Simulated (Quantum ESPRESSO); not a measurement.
# HfN (Fm-3m): zone-centre phonons, part 2 of 3

Which modes does HfN (Fm-3m) have at the zone centre?

Quantum ESPRESSO 7.5; DFT LDA, scalar-relativistic, plane waves, PseudoDojo norm-conserving pseudopotentials.

So far. Step 5 (Linear response at Γ): The acoustic modes at Γ come out as far as 0.9 cm⁻¹ from zero, where they should vanish, a small numerical error.

The database entry behind the starting cell differs from later determinations by our own check (about 0.3 % short), so it need not match the best structure at ambient conditions.

## Step 6: Zone-centre analysis

A rigid shift of the crystal must cost nothing, but grids and finite bases break this; the acoustic sum rule is imposed before the matrix is diagonalised again.

dynmat.in reads:

```
&input
   fildyn = 'g.dyn'
   asr = 'simple'
   fileig = 'dynmat.eig'
/
```

Launch:

```bash
dynmat.x -in dynmat.in > dynmat.out
```

Log:

```text
[banner, memory and clock lines left out]
Program DYNMAT v.7.5

     Reading Dynamical Matrix from file g.dyn
     ...Force constants read
     ...epsilon and Z* not read (not found on file)
     A direction for q was not specified:TO-LO splitting will be absent

     Polarizability (A^3 units)
     multiply by 1.000000 for Clausius-Mossotti correction
         0.000000    0.000000    0.000000
         0.000000    0.000000    0.000000
         0.000000    0.000000    0.000000

     IR activities are in (D/A)^2/amu units

# mode   [cm-1]    [THz]      IR
    1     -0.00   -0.0000    0.0000
    2      0.00    0.0000    0.0000
    3      0.00    0.0000    0.0000
    4    526.67   15.7893    0.0000
    5    526.67   15.7893    0.0000
    6    526.67   15.7893    0.0000
```

The job ended after 0.45 s (1 thread of Arm Neoverse V1, shared host).

Unit eigenvectors of the mass-weighted matrix after the sum rule; no LO-TO term. Modes at Γ, with each element's share of the kinetic energy:

| mode | frequency (cm⁻¹) | symmetry | Hf % | N % |
| --- | --- | --- | --- | --- |
| 1 | 0.0 | acoustic | 93 | 7 |
| 2 | 0.0 | acoustic | 93 | 7 |
| 3 | 0.0 | acoustic | 93 | 7 |
| 4 | 526.7 | T1u | 7 | 93 |
| 5 | 526.7 | T1u | 7 | 93 |
| 6 | 526.7 | T1u | 7 | 93 |

Displacements in mode 5 (526.7 cm⁻¹), the largest set to 1:
```
Hf1  0.00  0.00 -0.08
N2   0.00  0.00  1.00
```

The rule moves no optical mode by more than 0.1 cm⁻¹.

## Step 7: Self-consistent run for the response, volume × 0.94

Bonds stiffen under compression, so frequencies follow the volume; the atoms are not relaxed anew.

scf.in reads:

```
&control
   calculation = 'scf'
   prefix = 'x'
   outdir = './tmp'
   pseudo_dir = './pseudo'
   tprnfor = .true.
   tstress = .true.
/
&system
   ibrav = 2
   celldm(1) = 8.23152463
   nat = 2
   ntyp = 2
   ecutwfc = 92.0
   occupations = 'smearing'
   smearing = 'mv'
   degauss = 0.02
/
&electrons
   conv_thr = 1.0d-12
   mixing_beta = 0.7
   electron_maxstep = 100
/
ATOMIC_SPECIES
 Hf    178.4900  Hf.upf
 N      14.0070  N.upf
ATOMIC_POSITIONS crystal
 Hf     0.000000000   0.000000000   0.000000000
 N      0.500000000   0.500000000   0.500000000
K_POINTS automatic
 16 16 16 0 0 0
```

Launch:

```bash
OMP_NUM_THREADS=1 mpirun -n 4 pw.x -nk 4 -in scf.in > scf.out
```

Log:

```text
[banners, grids, parts of the stress and lines that vanish by symmetry left out]
[banner, memory and clock lines left out]
Program PWSCF v.7.5

[...]
kinetic-energy cutoff     =      92.0000  Ry
     charge density cutoff     =     368.0000  Ry
     scf convergence threshold =      1.0E-12
[...]
Exchange-correlation= SLA  PW   NOGX NOGC
                           (   1   4   0   0   0   0   0)
[...]
48 Sym. Ops., with inversion, found
[...]
number of k points=   145  Marzari-Vanderbilt smearing, width (Ry)=  0.0200
[...]
End of self-consistent calculation
[...]
the Fermi energy is    20.5359 ev
!    total energy              =    -133.92060926 Ry
[...]
convergence has been achieved in  11 iterations
[...]
atom    1 type  1   force =     0.00000000    0.00000000   -0.00000000
     atom    2 type  2   force =    -0.00000000   -0.00000000    0.00000000
     Total force =     0.000000     Total SCF correction =     0.000000
[...]
total   stress  (Ry/bohr**3)                   (kbar)     P=      219.18
[...]
XML data file, charge density, pseudopotentials, collected wavefunctions
```

Elapsed: 20 s, on 4 MPI ranks; 78 s of CPU time.

This step gave:

```
volume per atom : 10.33 Å³
pressure        : 21.92 GPa
```

## Step 8: Linear response at Γ, volume × 0.94

It starts from a fresh copy of the ground state of step 7.

ph.in reads:

```
phonons
&inputph
   prefix = 'x'
   outdir = './tmp'
   fildyn = 's.dyn'
   tr2_ph = 1.0d-18
   alpha_mix(1) = 0.4
   nmix_ph = 8
/
0.000000000000 0.000000000000 0.000000000000
```

Launch:

```bash
OMP_NUM_THREADS=1 mpirun -n 4 ph.x -nk 4 -in ph.in > ph.out
```

Log:

```text
[banners, grids, parts of the stress and lines that vanish by symmetry left out]
[banner, memory and clock lines left out]
Program PHONON v.7.5

     ./tmp/x.save/

     IMPORTANT: XC functional enforced from input :
     Exchange-correlation= PW
                           (   1   4   0   0   0   0   0)
     Any further DFT definition will be discarded
     Please, verify this is what you really want

     G-vector sticks info

     Reading collected, re-writing distributed wavefunctions in ./tmp/

     Number and degeneracy of irreps per q-point
       N         xq(1)         xq(2)         xq(3)   N irreps
       1   0.000000000   0.000000000   0.000000000       2
        3   3

     Calculation of q =    0.0000000   0.0000000   0.0000000

     phonons

     bravais-lattice index     =            2
     lattice parameter (alat)  =       8.2315  a.u.
     unit-cell volume          =     139.4379 (a.u.)^3
     number of atoms/cell      =            2
     number of atomic types    =            2
     kinetic-energy cut-off    =      92.0000  Ry
     charge density cut-off    =     368.0000  Ry
     convergence threshold     =      1.0E-18
     beta                      =       0.4000
     number of iterations used =            8
     Exchange-correlation= PW
                           (   1   4   0   0   0   0   0)

     celldm(1)=    8.23152  celldm(2)=    0.00000  celldm(3)=    0.00000
     celldm(4)=    0.00000  celldm(5)=    0.00000  celldm(6)=    0.00000

     crystal axes: (cart. coord. in units of alat)
               a(1) = ( -0.5000  0.0000  0.5000 )
               a(2) = (  0.0000  0.5000  0.5000 )
               a(3) = ( -0.5000  0.5000  0.0000 )

     reciprocal axes: (cart. coord. in units 2 pi/alat)
               b(1) = ( -1.0000 -1.0000  1.0000 )
               b(2) = (  1.0000  1.0000  1.0000 )
               b(3) = ( -1.0000  1.0000 -1.0000 )

     Atoms inside the unit cell:

     Cartesian axes

     site n.  atom      mass           positions (alat units)
        1  Hf    178.4900   tau(    1) = (    0.00000    0.00000    0.00000  )
        2  N      14.0070   tau(    2) = (   -0.50000    0.50000    0.50000  )

     Computing dynamical matrix for
                    q = (   0.0000000   0.0000000   0.0000000 )

     49 Sym.Ops. (with q -> -q+G )

     G cutoff =  631.6095  (  16529 G-vectors)     FFT grid: ( 36, 36, 36)

     number of k points=   145  Marzari-Vanderbilt smearing, width (Ry)=  0.0200

     PseudoPot. # 1 for Hf read from file:
     ./pseudo/Hf.upf
     Pseudo is Norm-conserving + core correction, Zval = 12.0
     Using radial grid of 1618 points,  8 beta functions with:
                l(1) =   0
                l(2) =   0
                l(3) =   1
                l(4) =   1
                l(5) =   2
                l(6) =   2
                l(7) =   3
                l(8) =   3

     PseudoPot. # 2 for N  read from file:
     ./pseudo/N.upf
     Pseudo is Norm-conserving + core correction, Zval =  5.0
     Using radial grid of 1058 points,  4 beta functions with:
                l(1) =   0
                l(2) =   0
                l(3) =   1
                l(4) =   1

     Mode symmetry, O_h (m-3m)  point group:

     Atomic displacements:
     There are    2 irreducible representations

     Representation     1      3 modes -  To be done

     Representation     2      3 modes -  To be done

     Alpha used in Ewald sum =   2.8000

     Representation #   1 modes #   1   2   3

     Self-consistent Calculation
      iter #   1   av.it.:   6.4
      thresh= 1.000E-02 alpha_mix =  0.400 |ddv_scf|^2 =  5.912E-07
      iter #   2   av.it.:  10.9
      thresh= 7.689E-05 alpha_mix =  0.400 |ddv_scf|^2 =  7.337E-08
      iter #   3   av.it.:  11.4
      thresh= 2.709E-05 alpha_mix =  0.400 |ddv_scf|^2 =  7.167E-10
      iter #   4   av.it.:  11.8
      thresh= 2.677E-06 alpha_mix =  0.400 |ddv_scf|^2 =  2.942E-11
      iter #   5   av.it.:  11.8
      thresh= 5.424E-07 alpha_mix =  0.400 |ddv_scf|^2 =  5.630E-13
      iter #   6   av.it.:  11.5
      thresh= 7.503E-08 alpha_mix =  0.400 |ddv_scf|^2 =  7.377E-14
      iter #   7   av.it.:  12.1
      thresh= 2.716E-08 alpha_mix =  0.400 |ddv_scf|^2 =  1.167E-16
      iter #   8   av.it.:  11.6
      thresh= 1.080E-09 alpha_mix =  0.400 |ddv_scf|^2 =  1.387E-17
      iter #   9   av.it.:  11.8
      thresh= 3.725E-10 alpha_mix =  0.400 |ddv_scf|^2 =  5.132E-20

     End of self-consistent calculation

     Convergence has been achieved

     Representation #   2 modes #   4   5   6

     Self-consistent Calculation
      iter #   1   av.it.:   7.1
      thresh= 1.000E-02 alpha_mix =  0.400 |ddv_scf|^2 =  1.488E-06
      iter #   2   av.it.:  11.0
      thresh= 1.220E-04 alpha_mix =  0.400 |ddv_scf|^2 =  1.571E-07
      iter #   3   av.it.:  11.3
      thresh= 3.964E-05 alpha_mix =  0.400 |ddv_scf|^2 =  2.061E-09
      iter #   4   av.it.:  11.9
      thresh= 4.539E-06 alpha_mix =  0.400 |ddv_scf|^2 =  1.367E-11
      iter #   5   av.it.:  11.8
      thresh= 3.697E-07 alpha_mix =  0.400 |ddv_scf|^2 =  8.751E-13
      iter #   6   av.it.:  11.9
      thresh= 9.354E-08 alpha_mix =  0.400 |ddv_scf|^2 =  7.618E-14
      iter #   7   av.it.:  11.6
      thresh= 2.760E-08 alpha_mix =  0.400 |ddv_scf|^2 =  1.254E-16
      iter #   8   av.it.:  11.5
      thresh= 1.120E-09 alpha_mix =  0.400 |ddv_scf|^2 =  2.749E-17
      iter #   9   av.it.:  12.0
      thresh= 5.244E-10 alpha_mix =  0.400 |ddv_scf|^2 =  1.523E-19

     End of self-consistent calculation

     Convergence has been achieved

     Number of q in the star =    1
     List of q in the star:
          1   0.000000000   0.000000000   0.000000000

     Diagonalizing the dynamical matrix

     q = (    0.000000000   0.000000000   0.000000000 )

 **************************************************************************
     freq (    1) =       0.031202 [THz] =       1.040795 [cm-1]
     freq (    2) =       0.031202 [THz] =       1.040795 [cm-1]
     freq (    3) =       0.031202 [THz] =       1.040795 [cm-1]
     freq (    4) =      17.676885 [THz] =     589.637400 [cm-1]
     freq (    5) =      17.676885 [THz] =     589.637400 [cm-1]
     freq (    6) =      17.676885 [THz] =     589.637400 [cm-1]
 **************************************************************************

     Mode symmetry, O_h (m-3m)  point group:

     freq (   1-   3) =          1.0  [cm-1]   --> T_1u G_15  G_4- I
     freq (   4-   6) =        589.6  [cm-1]   --> T_1u G_15  G_4- I
```

Elapsed: 3.8 min, on 4 MPI ranks.

Numbers from this step:

```
largest acoustic frequency at the zone centre before the sum rule : 1.04 cm⁻¹
highest optical zone-centre mode (no LO-TO term)                  : 589.6 cm⁻¹
lowest optical zone-centre mode                                   : 589.6 cm⁻¹
```

The highest optical mode lies at 589.6 cm⁻¹.

## Step 9: Ground state, volume × 0.96

Changes to scf.in since step 7:

```diff
@@ -10,3 +10,3 @@
    ibrav = 2
-   celldm(1) = 8.23152463
+   celldm(1) = 8.28949502
    nat = 2
```

Launch:

```bash
OMP_NUM_THREADS=1 mpirun -n 4 pw.x -nk 4 -in scf.in > scf.out
```

Log:

```text
[banners, grids, parts of the stress and lines that vanish by symmetry left out]
[banner, memory and clock lines left out]
Program PWSCF v.7.5

[...]
kinetic-energy cutoff     =      92.0000  Ry
     charge density cutoff     =     368.0000  Ry
     scf convergence threshold =      1.0E-12
[...]
Exchange-correlation= SLA  PW   NOGX NOGC
                           (   1   4   0   0   0   0   0)
[...]
48 Sym. Ops., with inversion, found
[...]
number of k points=   145  Marzari-Vanderbilt smearing, width (Ry)=  0.0200
[...]
End of self-consistent calculation
[...]
the Fermi energy is    20.1008 ev
!    total energy              =    -133.92420029 Ry
[...]
convergence has been achieved in  13 iterations
[...]
atom    1 type  1   force =     0.00000000   -0.00000000    0.00000000
     atom    2 type  2   force =     0.00000000   -0.00000000    0.00000000
     Total force =     0.000000     Total SCF correction =     0.000000
[...]
total   stress  (Ry/bohr**3)                   (kbar)     P=      138.08
[...]
XML data file, charge density, pseudopotentials, collected wavefunctions
```

Run time: 22 s. Hardware: 4 MPI ranks; 90 s of CPU time.

This step gave:

* volume per atom: 10.55 Å³
* pressure: 13.81 GPa

## Step 10: Linear response at Γ, volume × 0.96

It starts from a fresh copy of the ground state of step 9.

ph.in is that of step 8.

Launch:

```bash
OMP_NUM_THREADS=1 mpirun -n 4 ph.x -nk 4 -in ph.in > ph.out
```

Log:

```text
[banners, grids, parts of the stress and lines that vanish by symmetry left out]
[banner, memory and clock lines left out]
Program PHONON v.7.5

[...]
Exchange-correlation= PW
                           (   1   4   0   0   0   0   0)
[...]
kinetic-energy cut-off    =      92.0000  Ry
     charge density cut-off    =     368.0000  Ry
     convergence threshold     =      1.0E-18
[...]
Exchange-correlation= PW
                           (   1   4   0   0   0   0   0)
[...]
q = (   0.0000000   0.0000000   0.0000000 )
     49 Sym.Ops. (with q -> -q+G )
     G cutoff =  640.5370  (  16889 G-vectors)     FFT grid: ( 36, 36, 36)
     number of k points=   145  Marzari-Vanderbilt smearing, width (Ry)=  0.0200
[...]
Mode symmetry, O_h (m-3m)  point group:
[...]
Representation #   1 modes #   1   2   3
[...]
End of self-consistent calculation
     Convergence has been achieved
     Representation #   2 modes #   4   5   6
[...]
End of self-consistent calculation
     Convergence has been achieved
[...]
q = (    0.000000000   0.000000000   0.000000000 )
[...]
freq (    1) =       0.022097 [THz] =       0.737060 [cm-1]
     freq (    2) =       0.022097 [THz] =       0.737060 [cm-1]
     freq (    3) =       0.022097 [THz] =       0.737060 [cm-1]
     freq (    4) =      17.030592 [THz] =     568.079399 [cm-1]
     freq (    5) =      17.030592 [THz] =     568.079399 [cm-1]
     freq (    6) =      17.030592 [THz] =     568.079399 [cm-1]
[...]
Mode symmetry, O_h (m-3m)  point group:
     freq (   1-   3) =          0.7  [cm-1]   --> T_1u G_15  G_4- I
     freq (   4-   6) =        568.1  [cm-1]   --> T_1u G_15  G_4- I
```

It took 3.9 min on 4 MPI ranks; 16 min of CPU time.

This step gave:

- largest acoustic frequency at the zone centre before the sum rule: 0.74 cm⁻¹
- highest optical zone-centre mode (no LO-TO term): 568.1 cm⁻¹
- lowest optical zone-centre mode: 568.1 cm⁻¹

The highest optical mode lies at 568.1 cm⁻¹, -21.6 from the run before.

## Step 11: Ground state, volume × 0.98

Changes to scf.in since step 9:

```diff
@@ -10,3 +10,3 @@
    ibrav = 2
-   celldm(1) = 8.28949502
+   celldm(1) = 8.34666576
    nat = 2
```

Launch:

```bash
OMP_NUM_THREADS=1 mpirun -n 4 pw.x -nk 4 -in scf.in > scf.out
```

Log:

```text
[banners, grids, parts of the stress and lines that vanish by symmetry left out]
[banner, memory and clock lines left out]
Program PWSCF v.7.5

[...]
kinetic-energy cutoff     =      92.0000  Ry
     charge density cutoff     =     368.0000  Ry
     scf convergence threshold =      1.0E-12
[...]
Exchange-correlation= SLA  PW   NOGX NOGC
                           (   1   4   0   0   0   0   0)
[...]
48 Sym. Ops., with inversion, found
[...]
number of k points=   145  Marzari-Vanderbilt smearing, width (Ry)=  0.0200
[...]
End of self-consistent calculation
[...]
the Fermi energy is    19.6811 ev
!    total energy              =    -133.92623982 Ry
[...]
convergence has been achieved in  13 iterations
[...]
atom    1 type  1   force =     0.00000000    0.00000000    0.00000000
     atom    2 type  2   force =     0.00000000    0.00000000    0.00000000
     Total force =     0.000000     Total SCF correction =     0.000000
[...]
total   stress  (Ry/bohr**3)                   (kbar)     P=       65.17
[...]
XML data file, charge density, pseudopotentials, collected wavefunctions
```

Elapsed: 26 s, on 4 MPI ranks; 1.8 min of CPU time.

This step gave:

```yaml
volume_per_atom: 10.77 Å³
pressure: 6.517 GPa
```

## Step 12: Zone-centre response, volume × 0.98

It starts from a fresh copy of the ground state of step 11.

ph.in is that of step 10.

Launch:

```bash
OMP_NUM_THREADS=1 mpirun -n 4 ph.x -nk 4 -in ph.in > ph.out
```

Log:

```text
[banners, grids, parts of the stress and lines that vanish by symmetry left out]
[banner, memory and clock lines left out]
Program PHONON v.7.5

[...]
Exchange-correlation= PW
                           (   1   4   0   0   0   0   0)
[...]
kinetic-energy cut-off    =      92.0000  Ry
     charge density cut-off    =     368.0000  Ry
     convergence threshold     =      1.0E-18
[...]
Exchange-correlation= PW
                           (   1   4   0   0   0   0   0)
[...]
q = (   0.0000000   0.0000000   0.0000000 )
     49 Sym.Ops. (with q -> -q+G )
     G cutoff =  649.4028  (  17261 G-vectors)     FFT grid: ( 40, 40, 40)
     number of k points=   145  Marzari-Vanderbilt smearing, width (Ry)=  0.0200
[...]
Mode symmetry, O_h (m-3m)  point group:
[...]
Representation #   1 modes #   1   2   3
[...]
End of self-consistent calculation
     Convergence has been achieved
     Representation #   2 modes #   4   5   6
[...]
End of self-consistent calculation
     Convergence has been achieved
[...]
q = (    0.000000000   0.000000000   0.000000000 )
[...]
freq (    1) =       0.024186 [THz] =       0.806759 [cm-1]
     freq (    2) =       0.024186 [THz] =       0.806759 [cm-1]
     freq (    3) =       0.024186 [THz] =       0.806759 [cm-1]
     freq (    4) =      16.401861 [THz] =     547.107190 [cm-1]
     freq (    5) =      16.401861 [THz] =     547.107190 [cm-1]
     freq (    6) =      16.401861 [THz] =     547.107190 [cm-1]
[...]
Mode symmetry, O_h (m-3m)  point group:
     freq (   1-   3) =          0.8  [cm-1]   --> T_1u G_15  G_4- I
     freq (   4-   6) =        547.1  [cm-1]   --> T_1u G_15  G_4- I
```

It took 4.7 min on 4 MPI ranks; 19 min of CPU time.

Read from the output:

```yaml
largest_acoustic_frequency_at_the_zone_centre_before_the_sum_rule: 0.81 cm⁻¹
highest_optical_zone_centre_mode_no_lo_to_term: 547.1 cm⁻¹
lowest_optical_zone_centre_mode: 547.1 cm⁻¹
```

The highest optical mode lies at 547.1 cm⁻¹, -21.0 from the run before.

## Step 13: Self-consistent run for the response, volume × 1.02

Changes to scf.in since step 11:

```diff
@@ -10,3 +10,3 @@
    ibrav = 2
-   celldm(1) = 8.34666576
+   celldm(1) = 8.45871491
    nat = 2
```

Launch:

```bash
OMP_NUM_THREADS=1 mpirun -n 4 pw.x -nk 4 -in scf.in > scf.out
```

Log:

```text
[banners, grids, parts of the stress and lines that vanish by symmetry left out]
[banner, memory and clock lines left out]
Program PWSCF v.7.5

[...]
kinetic-energy cutoff     =      92.0000  Ry
     charge density cutoff     =     368.0000  Ry
     scf convergence threshold =      1.0E-12
[...]
Exchange-correlation= SLA  PW   NOGX NOGC
                           (   1   4   0   0   0   0   0)
[...]
48 Sym. Ops., with inversion, found
[...]
number of k points=   145  Marzari-Vanderbilt smearing, width (Ry)=  0.0200
[...]
End of self-consistent calculation
[...]
the Fermi energy is    18.8846 ev
!    total energy              =    -133.92627371 Ry
[...]
convergence has been achieved in  13 iterations
[...]
atom    1 type  1   force =    -0.00000000   -0.00000000    0.00000000
     atom    2 type  2   force =     0.00000000    0.00000000    0.00000000
     Total force =     0.000000     Total SCF correction =     0.000000
[...]
total   stress  (Ry/bohr**3)                   (kbar)     P=      -59.37
[...]
XML data file, charge density, pseudopotentials, collected wavefunctions
```

It took 28 s on 4 MPI ranks; 1.9 min of CPU time.

This step gave:

```
volume per atom : 11.21 Å³
pressure        : -5.937 GPa
```

## Step 14: Zone-centre response, volume × 1.02

It starts from a fresh copy of the ground state of step 13.

ph.in is that of step 12.

Launch:

```bash
OMP_NUM_THREADS=1 mpirun -n 4 ph.x -nk 4 -in ph.in > ph.out
```

Log:

```text
[banners, grids, parts of the stress and lines that vanish by symmetry left out]
[banner, memory and clock lines left out]
Program PHONON v.7.5

[...]
Exchange-correlation= PW
                           (   1   4   0   0   0   0   0)
[...]
kinetic-energy cut-off    =      92.0000  Ry
     charge density cut-off    =     368.0000  Ry
     convergence threshold     =      1.0E-18
[...]
Exchange-correlation= PW
                           (   1   4   0   0   0   0   0)
[...]
q = (   0.0000000   0.0000000   0.0000000 )
     49 Sym.Ops. (with q -> -q+G )
     G cutoff =  666.9555  (  18053 G-vectors)     FFT grid: ( 40, 40, 40)
     number of k points=   145  Marzari-Vanderbilt smearing, width (Ry)=  0.0200
[...]
Mode symmetry, O_h (m-3m)  point group:
[...]
Representation #   1 modes #   1   2   3
[...]
End of self-consistent calculation
     Convergence has been achieved
     Representation #   2 modes #   4   5   6
[...]
End of self-consistent calculation
     Convergence has been achieved
[...]
q = (    0.000000000   0.000000000   0.000000000 )
[...]
freq (    1) =       0.021879 [THz] =       0.729812 [cm-1]
     freq (    2) =       0.021879 [THz] =       0.729812 [cm-1]
     freq (    3) =       0.021879 [THz] =       0.729812 [cm-1]
     freq (    4) =      15.192352 [THz] =     506.762325 [cm-1]
     freq (    5) =      15.192352 [THz] =     506.762325 [cm-1]
     freq (    6) =      15.192352 [THz] =     506.762325 [cm-1]
[...]
Mode symmetry, O_h (m-3m)  point group:
     freq (   1-   3) =          0.7  [cm-1]   --> T_1u G_15  G_4- I
     freq (   4-   6) =        506.8  [cm-1]   --> T_1u G_15  G_4- I
```

The job ended after 5 min (4 MPI ranks).

This step gave:

- largest acoustic frequency at the zone centre before the sum rule: 0.73 cm⁻¹
- highest optical zone-centre mode (no LO-TO term): 506.8 cm⁻¹
- lowest optical zone-centre mode: 506.8 cm⁻¹

The highest optical mode lies at 506.8 cm⁻¹, -40.4 from the run before.

(Continued in part 3 of 3.)

[Host names and launcher messages were left out of these logs when they were recorded.]

[Logs are printed without paths, hosts, clocks, repeated set-up lines and the standing remarks that a program may print on its own settings, such as how far it seeks lower states.]

[Hosts, paths, dates, database ids (printed as entryN), source tags and the programs' standing remarks are cut or masked in the printed files.]
